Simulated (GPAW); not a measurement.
# 2H-CrSeTe monolayer in an electric field, part 2 of 2

Aim: the dipole that a field along the normal induces in 2H-CrSeTe monolayer.

GPAW 26.7.0; GPAW, PAW setups; layer in a repeated cell with vacuum, relaxation of atoms and in-plane cell (the session's first sound run).

So far. Step 8 (In a field): The dipole is now -0.0110 e Å, against -0.042 in the run without a field. Step 9 (Field on): The dipole is now 0.0203 e Å, against -0.042 in the run without a field.

### Step 10. Field on

Level of this step: GPAW, PAW setups; slab in vacuum (GPAW).

run.py

```python
import json
import numpy as np
from ase import Atoms
from gpaw import GPAW, PW
from gpaw.external import ConstantElectricField

slab = Atoms(
    ['Te', 'Cr', 'Se'],
    positions=[
        [0.00000, 1.93156, 8.00000],
        [-0.00000, -0.00000, 9.76966],
        [-0.00000, 1.93156, 11.27846]],
    cell=[[3.34555, -0.0, 0.0], [-1.67278, 2.89734, 0.0], [0.0, 0.0, 19.2785]],
    pbc=[True, True, False])

slab.calc = GPAW(mode=PW(400), xc='PBE', kpts={'size': (9, 9, 1), 'gamma': True},
                 occupations={'name': 'fermi-dirac', 'width': 0.05}, nbands='160%',
                 convergence={'density': 1e-05}, maxiter=200,
                 poissonsolver={'dipolelayer': 'xy'},
                 external=ConstantElectricField(0.3, [0, 0, 1]),
                 symmetry={'tolerance': 1e-3}, txt='slab.txt')
result = {}
energy = slab.get_potential_energy()
fermi = slab.calc.get_fermi_level()
v = slab.calc.get_electrostatic_potential().mean((0, 1)) - fermi
n = slab.calc.get_pseudo_density().mean((0, 1))
L = slab.cell[2, 2]
z = np.arange(len(v)) * L / len(v)
low, high = slab.positions[:, 2].min(), slab.positions[:, 2].max()
below, above = np.interp([low - 5.8, high + 5.8], z, v)
slopes = [np.interp(x, z, np.gradient(v, z)) for x in (low - 5.8, high + 5.8)]
eps = np.array([[slab.calc.get_eigenvalues(k, s) for k in range(len(slab.calc.get_ibz_k_points()))]
                for s in range(slab.calc.get_number_of_spins())]) - fermi
top, bottom = eps[eps < 0].max(), eps[eps > 0].min()
dipole = slab.get_dipole_moment()[2]
print(f'energy {energy:.4f} eV, Fermi level {fermi:.4f} eV, dipole {dipole:.5f} e A')
print(f'potential 5.8 A off the faces, from the Fermi level: lower {below:.4f} eV, upper {above:.4f} eV')
print(f'slope of the potential there: lower {slopes[0]:.5f}, upper {slopes[1]:.5f} eV/A')
print(f'nearest levels on the mesh: {top:.4f} and {bottom:.4f} eV')
print('magnetic moment', round(slab.get_magnetic_moment(), 3))
result.update(energy=energy, fermi=fermi, dipole=dipole, below=below, above=above, slopes=slopes, edges=[top, bottom],
              z=z.tolist(), v=v.tolist(), n=n.tolist(), positions=slab.positions.tolist(),
              forces=slab.get_forces(apply_constraint=False).tolist(), moments=slab.get_magnetic_moments().tolist())
json.dump(result, open('result.json', 'w'))
```

Command:

```console
$ OMP_NUM_THREADS=1 OPENBLAS_NUM_THREADS=1 python run.py
```

The log of the run:

```text
energy -16.8405 eV, Fermi level -0.5284 eV, dipole 0.05157 e A
potential 5.8 A off the faces, from the Fermi level: lower 5.2574 eV, upper 4.2949 eV
slope of the potential there: lower -0.00006, upper -0.00003 eV/A
nearest levels on the mesh: -0.3304 and 0.2799 eV
magnetic moment 0.0
```

The job ended after 41 s (1 thread of Arm Neoverse V2, shared host; peak memory 0.23 GiB).

Table of electrostatic potential energy of an electron (without an applied field's), less the Fermi level, planar mean by z:

```tsv
z (Å)	electrostatic potential energy of an electron (without an applied field's), less the Fermi level, planar mean (eV)
0.0	4.78
0.5	5.26
1.0	5.26
1.5	5.26
2.0	5.26
2.5	5.26
3.0	5.26
3.5	5.26
4.0	5.26
4.5	5.25
5.0	5.23
5.5	5.17
6.0	4.94
6.5	4.03
7.0	0.555
7.5	-10.6
8.0	-23.5
8.5	-11.5
9.0	-3.93
9.5	-10.1
10.0	-10.8
10.5	-5.15
11.0	-14.7
11.5	-15.9
12.0	-1.60
12.5	2.96
13.0	4.00
13.5	4.23
14.0	4.28
14.5	4.29
15.0	4.29
15.5	4.29
16.0	4.29
16.5	4.29
17.0	4.29
17.5	4.29
18.0	4.29
18.5	4.29
19.0	4.42
```

The dipole is now 0.0516 e Å, against -0.042 in the run without a field.

### Step 11. The series

The members are put on one axis.

This step: induced dipole against applied field (GPAW 26.7.0).

Table of dipole along the normal by field:

```tsv
field (V/Å)	dipole along the normal (e·Å)
-0.200	-0.105
-0.100	-0.0734
-0.050	-0.0578
0.000	-0.0424
0.050	-0.0266
0.100	-0.0110
0.200	0.0203
0.300	0.0516
```

### Step 12. A changed run

One more run, with changed settings.

This step: GPAW, PAW setups; slab in vacuum (GPAW 26.7.0).

run.py: that of step 10 with these lines changed.

```diff
@@ -17,5 +17,5 @@
                  occupations={'name': 'fermi-dirac', 'width': 0.05}, nbands='160%',
-                 convergence={'density': 1e-05}, maxiter=200,
+                 convergence={'density': 1e-05}, maxiter=100,
                  poissonsolver={'dipolelayer': 'xy'},
-                 external=ConstantElectricField(0.3, [0, 0, 1]),
+                 external=ConstantElectricField(1.5, [0, 0, 1]),
                  symmetry={'tolerance': 1e-3}, txt='slab.txt')
```

The log of the run:

```text
energy -17.1730 eV, Fermi level -1.6825 eV, dipole 0.61638 e A
potential 5.8 A off the faces, from the Fermi level: lower 12.3263 eV, upper 1.2934 eV
slope of the potential there: lower -0.52934, upper 0.01367 eV/A
nearest levels on the mesh: -0.0453 and 0.0976 eV
magnetic moment 0.0
```

Elapsed: 49 s, on 1 thread; peak memory 0.23 GiB.

The run finished. A setting was moved off its sound value on purpose, so it serves as a test and not as the result.

The fault put into the input: a field far too strong (field = 1.5).

The two runs compared:

```tsv
quantity	this run	sound run	difference
dipole along the normal (e·Å)	0.61638	-0.042397	0.659
```

The dipole along the normal changes sign: 0.616 e·Å against -0.0424 e·Å.

### Step 13. What came out

* work function, upper and lower face (Fermi level placed in the gap by the smearing): 5.132 and 4.344 eV
* ionisation energy from the upper face (highest filled level on the mesh): 5.48 eV
* electron affinity from the upper face (lowest empty Kohn-Sham level on the mesh): 4.84 eV
* dipole along the normal: -0.0424 e Å
* induced dipole per field: 0.312 e Å per V/Å
* out-of-plane polarisability per area, α/(ε0 A): 5.83 Å

The field induces 0.312 e Å per V/Å, a polarisable thickness α/(ε0 A) of 5.83 Å beside 3.28 Å between the outermost nuclei. A perfect conductor would give the distance between its two image planes; a dielectric of thickness t gives t(1 - 1/ε). The two faces differ by 0.79 eV, the step that the slab's dipole makes (e p/(ε0 A) gives 0.79 eV), so the dipole layer is needed. The levels nearest the Fermi level on the mesh lie 0.634 eV apart, so the slab is gapped there: the smearing puts the Fermi level inside the gap, and from either face the ionisation energy is the work function plus 0.35 eV. Both are Kohn-Sham levels on the mesh, and semilocal gaps are too small, so the affinity tends to come out too large and the ionisation energy too small. The induced dipole is linear in the field over this range. The starting lattice was a guess from atomic radii; the relaxation moved it by -3 %. With elements this heavy, spin-orbit coupling can move band edges by tenths of an eV. The relaxation of atoms and cell ran in a fully periodic cell without the dipole layer, so the atoms of this polar layer felt a small spurious field. The runs had no spin polarisation, so a magnetic state, which thin layers of d-metal atoms can have, wasn't tested. The layer's cell and atoms come from the relaxation; spin-orbit coupling and temperature are left out.

[Logs are printed without paths, hosts, clocks, repeated set-up lines and the standing remarks that a program may print on its own settings, such as how far it seeks lower states.]

[Hosts, paths, dates, database ids (printed as entryN), source tags and the programs' standing remarks are cut or masked in the printed files.]
